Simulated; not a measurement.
# LaScSeO2 (built on the sites of a database entry of La2SeO2): the cell at rest

Wanted: the relaxed cell of LaScSeO2 (built on the sites of a database entry of La2SeO2).

Main program and level: unnamed code; DFT PBEsol, scalar-relativistic, plane waves, PAW.

The structure was built from a prototype and need not be the compound's stable phase.

## 1. The structure

Symmetry: P3m1, No. 156, trigonal system. Conventional cell: a = 3.838 Å, b = 3.838 Å, c = 6.718 Å, α = 90.00°, β = 90.00°, γ = 120.00°. Nearest to La lie 4 O at 2.22 to 2.30 Å and 3 Se at 2.95 Å. Nearest to Sc lie 4 O at 2.22 to 2.30 Å and 3 Se at 2.95 Å. Nearest to Se lie 3 La at 2.95 Å and 3 Sc at 2.95 Å. O has 1 La at 2.22 Å and 3 Sc at 2.30 Å nearest. Nearest to O lie 1 Sc at 2.22 Å and 3 La at 2.30 Å. Farther neighbours and most contacts between anions are not listed.

Coordinates:

```cif
data_structure
_symmetry_space_group_name_H-M 'P3m1'
_symmetry_Int_Tables_number 156
_cell_length_a 3.8382
_cell_length_b 3.8382
_cell_length_c 6.7182
_cell_angle_alpha 90.000
_cell_angle_beta 90.000
_cell_angle_gamma 120.000
_cell_volume 85.71
loop_
_atom_site_label
_atom_site_type_symbol
_atom_site_symmetry_multiplicity
_atom_site_Wyckoff_symbol
_atom_site_fract_x
_atom_site_fract_y
_atom_site_fract_z
_atom_site_occupancy
La1 La 1 b 0.33333 0.66667 0.29000 1
Sc1 Sc 1 c 0.66667 0.33333 0.71000 1
Se1 Se 1 a 0.00000 0.00000 0.00000 1
O1 O 1 b 0.33333 0.66667 0.62000 1
O2 O 1 c 0.66667 0.33333 0.38000 1
```

## 2. A coarse first look

A quick single point on a coarse mesh tells whether the cell has a gap and how far it is from rest, which sets the k mesh and smearing that follow.

input.yaml

```yaml
crystal:
  lattice:
    - [3.83818, 0.0, 0.0]
    - [-1.91909, 3.32396, 0.0]
    - [0.0, 0.0, 6.71822]
  atoms:
    - { symbol: La, position: [0.3333333333, 0.6666666667, 0.29] }
    - { symbol: Sc, position: [0.6666666667, 0.3333333333, 0.71] }
    - { symbol: Se, position: [0.0, 0.0, 0.0] }
    - { symbol: O, position: [0.3333333333, 0.6666666667, 0.62] }
    - { symbol: O, position: [0.6666666667, 0.3333333333, 0.38] }
kpoints:
  mp_grid: { grid: [6, 6, 4] }
hamiltonian:
  xc: pbesol
scf:
  occupations: { method: gaussian, width: 0.1 }
output:
  forces: true
  stress: true
  eigenvalues: true
```

Launch:

```console
$ dft run input.yaml --threads 8 --pin off --max-ram 14336MiB --backend cpu --events-out ev --progress --plain --runs-dir out
```

Numbers of over 12 decimals in the logs are rounded to 6 here.

Output:

```text
Engine: dft, aarch64-unknown-linux-gnu
Pseudopotentials: kind: paw
Pseudopotential: La, paw, valence charge 11, recommended cutoff 420 eV (normal), La.paw
Pseudopotential: Sc, paw, valence charge 11, recommended cutoff 420 eV (normal), Sc.paw
Pseudopotential: Se, paw, valence charge 16, recommended cutoff 420 eV (normal), Se.paw
[...]
--- Band table (eV; the first three rows and the last of 24) ---
  k-point 0: bands = [... 21 lower, 6.9072, 9.4735, 10.1088, 10.1088, 12.5835, 12.7696, 12.7696, 13.9639]
  k-point 1: bands = [... 21 lower, 7.2303, 9.1015, 10.1624, 10.1624, 12.6382, 12.7736, 12.7736, 14.0263]
  k-point 2: bands = [... 21 lower, 7.8369, 8.5089, 10.2206, 10.2206, 12.7111, 12.7609, 12.7609, 13.9933]
  k-point 23: bands = [... 21 lower, 7.7848, 8.1639, 9.1350, 9.5765, 12.3636, 13.2835, 13.5173, 13.6947]
[key lines of the parts left out:]
SCF converged after 8 iterations
Free energy (F): -14827.759902 eV
Fermi energy:    11.139871 eV
P = ⅓ Tr σ = 2.2061 GPa (22.061 kbar)
```

The job ended after 1.9 s (8 threads of Arm Neoverse N1, shared host; peak memory 0.5 GiB).

Numbers from this step:

```
pressure           : 2.206 GPa
gap on the k-mesh  : 1.839 eV
volume per atom    : 17.14 Å³
direct gap on mesh : 2.475 eV
```

The coarse mesh shows a gap of 1.84 eV and a pressure of 2.2 GPa.

## 3. Rough relaxation

A rough relaxation comes first, because large forces or stress need no tight tolerances yet.

Edit input.yaml of step 2 so:

```diff
@@ -21 +21,6 @@
   eigenvalues: true
+relax:
+  adjacent_minimum: "off"
+  f_tol: 0.05
+  max_steps: 80
+  cell: { stress_tol: 0.5 }
```

Output:

```text
[...]
Crystal: 5 atoms, lattice volume = 85.711 Å³
Basis set: ecut = 420 eV, 1643 PW (Γ), exchange–correlation on 54×54×90 points (8 copies of the dense FFT grid, shifted against one another)
Bands: 30, of which v1, the nominal top of the filled ones, is band 25 counted from 1 (24 counted from 0)
Symmetry: 6 space group operations
[...]
k-points: 24 of 144 (time reversal used)
[...]
cell:  # Å, volume = 85.6247 Å³
    - [3.846331, 0, -1.530332566478114e-18]
    - [-1.923166, 3.331021, 7.651662832390549e-19]
    - [-2.6786427409869126e-18, 0, 6.683056]
  atoms:
    - { symbol: La, position: [0.333333, 0.666667, 0.286848] }
    - { symbol: Sc, position: [0.666667, 0.333333, 0.704247] }
    - { symbol: Se, position: [-6.250877706617893e-18, 0, -0.027857] }
    - { symbol: O, position: [0.333333, 0.666667, 0.640070] }
    - { symbol: O, position: [0.666667, 0.333333, 0.396692] }
[key lines of the parts left out:]
SCF converged after 4 iterations
Free energy (F): -14828.230765 eV
Fermi energy:    11.304175 eV
P = ⅓ Tr σ = 0.0030 GPa (0.030 kbar)
```

Wall time 15 s (8 threads); peak memory 0.56 GiB; 98 s of CPU time.

Step by step:

```csv
step,energy less that of the first step (eV),largest force component (eV/Å),pressure (GPa),volume (Å³)
1,0.0000,2.3650,2.21,85.71
2,-0.4370,0.5830,-1.50,86.88
3,-0.4617,0.3516,-0.21,85.65
4,-0.4691,0.1382,0.38,85.30
5,-0.4708,0.0542,0.01,85.62
6,-0.4710,0.0078,0.01,85.62
7*,-0.4709,0.0077,0.00,85.62
```

Relaxation steps marked * repeat the geometry before them on a plane-wave basis chosen anew for their cell, so energy and pressure can jump there.

The run keeps the 6 symmetry operations that it works with, so distortions that break them were not tested.

| conventional cell, symmetrised | before | after | change |
| --- | --- | --- | --- |
| a (Å) | 3.838 | 3.846 | +0.2 % |
| b (Å) | 3.838 | 3.846 | +0.2 % |
| c (Å) | 6.718 | 6.683 | -0.5 % |
| volume (Å³/atom) | 17.14 | 17.12 | -0.1 % |

The atoms that moved most (Å, as changes of fractional coordinates times the final cell):

| atom | dx | dy | dz | length |
| --- | --- | --- | --- | --- |
| Se3 | 0.000 | 0.000 | -0.186 | 0.186 |
| O4 | 0.000 | 0.000 | 0.134 | 0.134 |
| O5 | 0.000 | 0.000 | 0.112 | 0.112 |
| Sc2 | 0.000 | 0.000 | -0.038 | 0.038 |
| La1 | 0.000 | 0.000 | -0.021 | 0.021 |

Final coordinates:

```xyz
5
Lattice="3.8463 0.0000 0.0000 -1.9232 3.3310 0.0000 0.0000 0.0000 6.6831" Properties=species:S:1:pos:R:3 pbc="T T T"
La    0.0000    2.2207    1.9170
Sc    1.9232    1.1103    4.7065
Se    0.0000    0.0000   -0.1862
O     0.0000    2.2207    4.2776
O     1.9232    1.1103    2.6511
```

This step gave:

| Quantity | Value |
| --- | --- |
| pressure | 0.002984 GPa |
| gap on the k-mesh | 1.942 eV |
| volume per atom | 17.12 Å³ |
| direct gap on mesh | 2.197 eV |

In this step the volume went from 17.14 to 17.12 Å³/atom.

## 4. Relaxation

Harmonic phonons are second derivatives at a point where the forces vanish, and they are wanted at zero stress, so atoms and cell are relaxed first.

input.yaml

```yaml
crystal:
  lattice:
    - [3.8463314432, 0.0, 0.0]
    - [-1.9231657216, 3.3310207412, 0.0]
    - [0.0, 0.0, 6.6830559339]
  atoms:
    - { symbol: La, position: [0.3333333333, 0.6666666667, 0.2868477022] }
    - { symbol: Sc, position: [0.6666666667, 0.3333333333, 0.7042471296] }
    - { symbol: Se, position: [0.0, 0.0, -0.0278568772] }
    - { symbol: O, position: [0.3333333333, 0.6666666667, 0.6400699599] }
    - { symbol: O, position: [0.6666666667, 0.3333333333, 0.3966920855] }
kpoints:
  mp_grid: { grid: [9, 9, 4] }
hamiltonian:
  xc: pbesol
scf:
  occupations: { method: gaussian, width: 0.02 }
output:
  forces: true
  stress: true
  eigenvalues: true
relax:
  adjacent_minimum: "off"
  f_tol: 0.005
  max_steps: 80
  cell: { stress_tol: 0.05 }
```

Output:

```text
[...]
Crystal: 5 atoms, lattice volume = 85.625 Å³
Basis set: ecut = 420 eV, 1643 PW (Γ), exchange–correlation on 54×54×90 points (8 copies of the dense FFT grid, shifted against one another)
Bands: 30, of which v1, the nominal top of the filled ones, is band 25 counted from 1 (24 counted from 0)
[... 1 set-up line as in the run before ...]
[...]
k-points: 43 of 324 (time reversal used)
[...]
SCF iter   1: F=—  HF=-14828.253845 eV  |F-HF|=—  |Δ(HF+E_count)|=         —  Δρ=1.20e-2  dr2=1.14e-1  ethr=1.77e-3  ⟨swp⟩=5.7  Hψ=5424  notcnv=0
[...]
SCF iter   8: F=-14828.231245 eV  HF=-14828.231245 eV  |F-HF|=2.09e-9  |Δ(HF+E_count)|=   9.83e-8  Δρ=4.17e-6  dr2=1.98e-8  ethr=2.00e-10  ⟨swp⟩=10.9  Hψ=5944  notcnv=0
SCF 1 converged in 8 iterations: F = -14828.231245 eV  dr2 = 1.98e-8
[...]
relax step   1: F+E_penalty+E_count = -14828.23124472 eV  Δ(F+E_penalty+E_count) = +0.000e0 eV  max|allowed force component| = 6.877e-3 eV/Å  Δτ_max = 0.0000 Å  P = -0.000 GPa  Ω = 85.625 Å³  (8 SCF iters, dr2 threshold 1.00e-7 eV, accepted)
Crystal: 5 atoms, lattice volume = 85.630 Å³
[...]
SCF iter   5: F=-14828.231238 eV  HF=-14828.231238 eV  |F-HF|=7.46e-11  |Δ(HF+E_count)|=  5.42e-10  Δρ=6.26e-7  dr2=4.26e-10  ethr=5.91e-12  ⟨swp⟩=4.0  Hψ=4681  notcnv=0
SCF 2 converged in 5 iterations: F = -14828.231238 eV  dr2 = 4.26e-10
relax step   2: F+E_penalty+E_count = -14828.23123795 eV  Δ(F+E_penalty+E_count) = +6.772e-6 eV  max|allowed force component| = 5.500e-3 eV/Å  Δτ_max = 0.0006 Å  P = -0.007 GPa  Ω = 85.630 Å³  energy of the carried Pulay correction = -9.490e-6 eV  (5 SCF iters, dr2 threshold 2.96e-9 eV, accepted)
Crystal: 5 atoms, lattice volume = 85.623 Å³
[...]
SCF iter   5: F=-14828.231253 eV  HF=-14828.231253 eV  |F-HF|=3.09e-11  |Δ(HF+E_count)|=   1.28e-9  Δρ=9.27e-7  dr2=4.92e-10  ethr=3.78e-12  ⟨swp⟩=4.1  Hψ=4713  notcnv=0
SCF 3 converged in 5 iterations: F = -14828.231253 eV  dr2 = 4.92e-10
relax step   3: F+E_penalty+E_count = -14828.23125330 eV  Δ(F+E_penalty+E_count) = -1.535e-5 eV  max|allowed force component| = 1.847e-3 eV/Å  Δτ_max = 0.0004 Å  P = -0.005 GPa  Ω = 85.623 Å³  energy of the carried Pulay correction = +3.932e-6 eV  (5 SCF iters, dr2 threshold 1.89e-9 eV, accepted)
[...]
SCF iter   1: F=—  HF=-14828.231296 eV  |F-HF|=—  |Δ(HF+E_count)|=         —  Δρ=4.95e-6  dr2=7.78e-9  ethr=8.67e-8  ⟨swp⟩=3.3  Hψ=9050  notcnv=0
eigensolver tolerance schedule: the retry pair's looser diagonalisation over-reported the residual by 5565.45 of it (diagonalisation noise at 0.18 of the residual, at the tolerance the schedule requests for it); recorded, not acted on — ethr = c·dr2/N_el stays at c = 1.0e-1
[...]
SCF iter   2: F=—  HF=-14828.231252 eV  |F-HF|=—  |Δ(HF+E_count)|=   4.40e-5  Δρ=2.97e-6  dr2=5.63e-9  ethr=1.56e-11  ⟨swp⟩=3.0  Hψ=3431  notcnv=0
[...]
SCF iter   5: F=-14828.231252 eV  HF=-14828.231252 eV  |F-HF|=9.09e-12  |Δ(HF+E_count)|=  1.11e-10  Δρ=1.25e-7  dr2=1.36e-11  ethr=1.00e-12  ⟨swp⟩=4.3  Hψ=5649  notcnv=0
SCF 4 converged in 5 iterations: F = -14828.231252 eV  dr2 = 1.36e-11
relax step   4: F+E_penalty+E_count = -14828.23125243 eV  Δ(F+E_penalty+E_count) = +8.753e-7 eV  max|allowed force component| = 1.852e-3 eV/Å  Δτ_max = 0.0000 Å  P = -0.005 GPa  Ω = 85.623 Å³  stress off target by 1.13e-2 GPa  SCF on the basis re-selected at this cell (its energy is not comparable with the rows above)  (5 SCF iters)
[...]
SCF converged after 5 iterations
Free energy (F): -14828.231252 eV
[...]
Internal energy: -14828.231252 eV  (E = F + TS)
E sigma→0 (E₀):  -14828.231252 eV
Fermi energy:    11.304918 eV
[...]
--- Forces (eV/Å), atoms counted from 1 ---
  atom   1  La     0.00000000     0.00000000     0.00185205
  atom   2  Sc    -0.00000000    -0.00000000    -0.00002477
  atom   3  Se    -0.00000000     0.00000000     0.00073406
  atom   4  O      0.00000000    -0.00000000    -0.00090137
  atom   5  O     -0.00000000     0.00000000    -0.00165875
  max |Σ_I F_I| component: 1.22e-6 eV/Å
--- Stress (GPa, compression-positive) ---
       -0.011320       0.000000       0.000000
        0.000000      -0.011320       0.000000
        0.000000       0.000000       0.008436
  P = ⅓ Tr σ = -0.0047 GPa (-0.047 kbar)
--- Band table (eV; the first three rows and the last of 43) ---
  k-point 0: bands = [... 21 lower, 7.1263, 9.7779, 10.2324, 10.2324, 12.4275, 13.3227, 13.3227, 14.2214, ... 1 higher]
  k-point 1: bands = [... 21 lower, 7.4464, 9.3853, 10.2815, 10.2815, 12.6016, 13.3103, 13.3103, 13.8908, ... 1 higher]
  k-point 2: bands = [... 21 lower, 7.9741, 8.8281, 10.3345, 10.3345, 12.8555, 13.2753, 13.2753, 13.5748, ... 1 higher]
  k-point 42: bands = [... 21 lower, 7.6145, 8.3344, 9.1549, 9.7630, 12.7000, 13.3643, 13.8763, 14.1849, ... 1 higher]
--- Relaxed structure (3 steps of the walk, 3 accepted, 1 SCFs on fresh bases) ---
[...]
cell:  # Å, volume = 85.6226 Å³
    - [3.845951, 0, 0]
    - [-1.922975, 3.330691, 0]
    - [0, 0, 6.684213]
  atoms:
    - { symbol: La, position: [0.333333, 0.666667, 0.286793] }
    - { symbol: Sc, position: [0.666667, 0.333333, 0.704205] }
    - { symbol: Se, position: [0, 0, -0.027839] }
    - { symbol: O, position: [0.333333, 0.666667, 0.640155] }
    - { symbol: O, position: [0.666667, 0.333333, 0.396685] }
```

Wall time 12 s (8 threads); peak memory 0.59 GiB.

Little changed from the start: no atom moved by 0.005 Å and no cell edge by 0.1 %.

Numbers from this step:

* pressure: -0.004734 GPa
* gap on the k-mesh: 1.941 eV
* direct gap on mesh: 2.195 eV

In this step the volume went from 17.12 to 17.12 Å³/atom.

## 5. Tight relaxation

Phonons need a cell at rest on their own settings, so the relaxation is repeated with tight tolerances on forces and stress, using the mesh and the filling of the phonon run that follows.

input.yaml

```yaml
crystal:
  lattice:
    - [3.8459507696, 0.0, 0.0]
    - [-1.9229753848, 3.3306910682, 0.0]
    - [0.0, 0.0, 6.6842133565]
  atoms:
    - { symbol: La, position: [0.3333333333, 0.6666666667, 0.2867931072] }
    - { symbol: Sc, position: [0.6666666667, 0.3333333333, 0.7042050202] }
    - { symbol: Se, position: [0.0, 0.0, -0.027838504] }
    - { symbol: O, position: [0.3333333333, 0.6666666667, 0.6401549622] }
    - { symbol: O, position: [0.6666666667, 0.3333333333, 0.3966854144] }
kpoints:
  mp_grid: { grid: [9, 9, 4] }
hamiltonian:
  xc: pbesol
scf:
  occupations: { method: fixed }
output:
  forces: true
  stress: true
  eigenvalues: true
  write_density: true
  write_potential: true
  elf: true
  volumetric_format: npy
relax:
  adjacent_minimum: "off"
  f_tol: 0.001
  max_steps: 60
  cell: { stress_tol: 0.01 }
```

Output:

```text
[...]
Crystal: 5 atoms, lattice volume = 85.623 Å³
Basis set: ecut = 420 eV, 1643 PW (Γ), exchange–correlation on 54×54×90 points (8 copies of the dense FFT grid, shifted against one another)
Bands: 30, of which v1, the nominal top of the filled ones, is band 25 counted from 1 (24 counted from 0)
[... 1 set-up line as in the run before ...]
[...]
k-points: 43 of 324 (time reversal used)
[...]
cell:  # Å, volume = 85.6209 Å³
    - [3.845844, 0, 0]
    - [-1.922922, 3.330599, 0]
    - [0, 0, 6.684452]
  atoms:
    - { symbol: La, position: [0.333333, 0.666667, 0.286807] }
    - { symbol: Sc, position: [0.666667, 0.333333, 0.704199] }
    - { symbol: Se, position: [0, 0, -0.027827] }
    - { symbol: O, position: [0.333333, 0.666667, 0.640139] }
    - { symbol: O, position: [0.666667, 0.333333, 0.396682] }
[key lines of the parts left out:]
SCF converged after 7 iterations
Free energy (F): -14828.231249 eV
Fermi energy:    10.335299 eV
P = ⅓ Tr σ = -0.0005 GPa (-0.005 kbar)
```

Elapsed: 14 s, on 8 threads; peak memory 0.59 GiB.

Little changed from the start: no atom moved by 0.005 Å and no cell edge by 0.1 %.

This step gave:

| Quantity | Value |
| --- | --- |
| pressure | -4.86e-4 GPa |
| gap on the k-mesh | 1.940 eV |

Valence density in the ac plane at fractional y = 0.333, with atoms of Sc and O within 0.2 Å of it. It is the smooth field of the valence electrons, not physical close to the nuclei.

Ten even steps from '_' (0.0 e/Å³) to '@' (7.2 e/Å³), each cell a mean:
```
____________________________
____________________________
____________________________
____________________________
______________..::----..____
______________--**%%##==..__
______________==%%@@@@++..__
______________--##@@%%++..__
______________..==**++::____
________________..::..______
____________________________
________________......______
______________..--++==::____
______________::**%%##--..__
______________::**@@%%==..__
______________..==++==::____
________________..::....____
____________________________
____________________________
____________________________
____________________________
____________________________
____________________________
____________________________
```
Columns run along a (3.8 Å), rows up along c (6.7 Å). Atoms in or near the plane, at fractional coordinates: Sc at (0.67, 0.70), O at (0.67, 0.40).

Electrostatic potential energy in the ac plane at fractional y = 0.333, with atoms of Sc and O within 0.2 Å of it. With pseudopotentials it is smooth inside the atoms' cores, unlike the true potential.

Values in eV, 24 rows by 14 columns, each cell a mean:
```
 11   9   8   9  11  13  14  14  14  14  14  14  14  13
 12  10   9  10  12  13  13  13  12  12  12  12  13  13
 12  12  12  12  12  12  11   9   8   6   7   9  11  12
 12  13  13  13  13  11   8   3  -2  -5  -3   1   7  10
 12  13  14  14  12   9   4  -7 -17 -24 -21 -11   0   7
 11  13  14  14  12   7  -2 -21 -39 -44 -42 -28  -8   4
 10  13  14  14  12   6  -5 -29 -44 -44 -44 -36 -12   2
 11  13  14  13  12   6  -4 -26 -42 -44 -44 -33 -10   3
 11  13  14  14  12   8   1 -14 -29 -36 -33 -19  -4   6
 12  14  14  14  13  10   7  -1  -8 -13 -11  -4   4   9
 13  14  14  14  13  12  11   8   5   3   4   6  10  12
 13  13  13  13  13  13  12  10   6   1   4   9  12  13
 12  11  11  11  12  12  12   3 -16 -26 -22  -4  11  13
 10   9   8   9  10  11  11  -9 -29 -39 -35 -18   7  11
  8   6   4   5   7   9  10 -11 -31 -42 -37 -19   6  10
  6   2   1   1   4   8  10   0 -19 -28 -24  -8   9   9
  4   1  -2  -1   3   7  10  10   3  -4   0   8  10   9
  5   1  -1   0   3   7  10  12  13  13  13  12  11   9
  6   4   2   3   5   8  11  13  13  14  14  13  11   9
  9   8   7   7   8  10  12  13  14  14  14  13  12  11
 11  10   9  10  10  12  13  14  14  14  14  14  13  12
 12  11  10  11  12  13  14  14  15  15  15  14  14  13
 12  11  10  10  12  13  14  15  15  15  15  15  14  13
 11  10   8   9  11  13  14  15  15  15  15  15  14  13
```
Columns run along a (3.8 Å; values clipped at the 3rd and 97th percentile), rows up along c (6.7 Å). Atoms in or near the plane, at fractional coordinates: Sc at (0.67, 0.70), O at (0.67, 0.40).

ELF in the ac plane at fractional y = 0.333, with atoms of Sc and O within 0.2 Å of it. It is the smooth field of the valence electrons, not physical close to the nuclei.

Ten even steps from '_' (0.04) to '@' (0.81), each cell a mean:
```
%%@@@@@@%%##++::______..==##
%%%%%%%%%%##++..______..--**
**########++::__________..==
--======--::__..--====::__..
..........____++%%@@%%**::__
____....____--%%%%**##%%++__
__..::::..__==%%**..--%%**..
..--====::__--%%##--++%%**..
::==++++--__..**%%%%%%##--__
..==++==::____::==++++--____
__::--::..____..::--::::..__
__________..--**##%%%%##==..
__________::**@@@@@@@@@@%%--
____..____::##@@%%++##@@%%==
..::==--..::**@@%%++**@@%%--
::++##**--::++@@@@%%@@@@##::
--**%%##==..::##@@@@@@%%==..
--**##**==....--**####++..__
::==++++--..__..::----..____
..::::::..__________________
..::::::....______________..
====++++==--::__________..--
####%%%%##**==..______..--++
%%%%@@@@%%##++::______..==**
```
Columns run along a (3.8 Å), rows up along c (6.7 Å). Atoms in or near the plane, at fractional coordinates: Sc at (0.67, 0.70), O at (0.67, 0.40).

The largest force component left is 0.78 meV/Å and the pressure is 0.000 GPa, within the tolerances set. The cell now holds 17.12 Å³/atom.

## 6. Outcome

| Item | Value |
| --- | --- |
| space group after relaxation (within 0.01 Å) | P3m1 |
| lattice constant a | 3.846 Å |
| lattice constant b | 3.846 Å |
| lattice constant c | 6.684 Å |
| volume per atom | 17.1 Å³ |
| gap on the k-mesh | 1.94 eV |

**Reading.** The largest force component left is 0.78 meV/Å and the pressure is 0.000 GPa, within the tolerances set. The cell now holds 17.12 Å³/atom. The relaxation keeps the symmetry of its start, so it says nothing on stability against lower symmetry. Spin-orbit coupling is left out, which can matter for the heavy elements here. The starting cell was built on a prototype and not taken from a measurement, so the phase need not exist.

[Logs are printed without paths, hosts, clocks, repeated set-up lines and the standing remarks that a program may print on its own settings, such as how far it seeks lower states.]

[Hosts, paths, dates, database ids (printed as entryN), source tags and the programs' standing remarks are cut or masked in the printed files.]
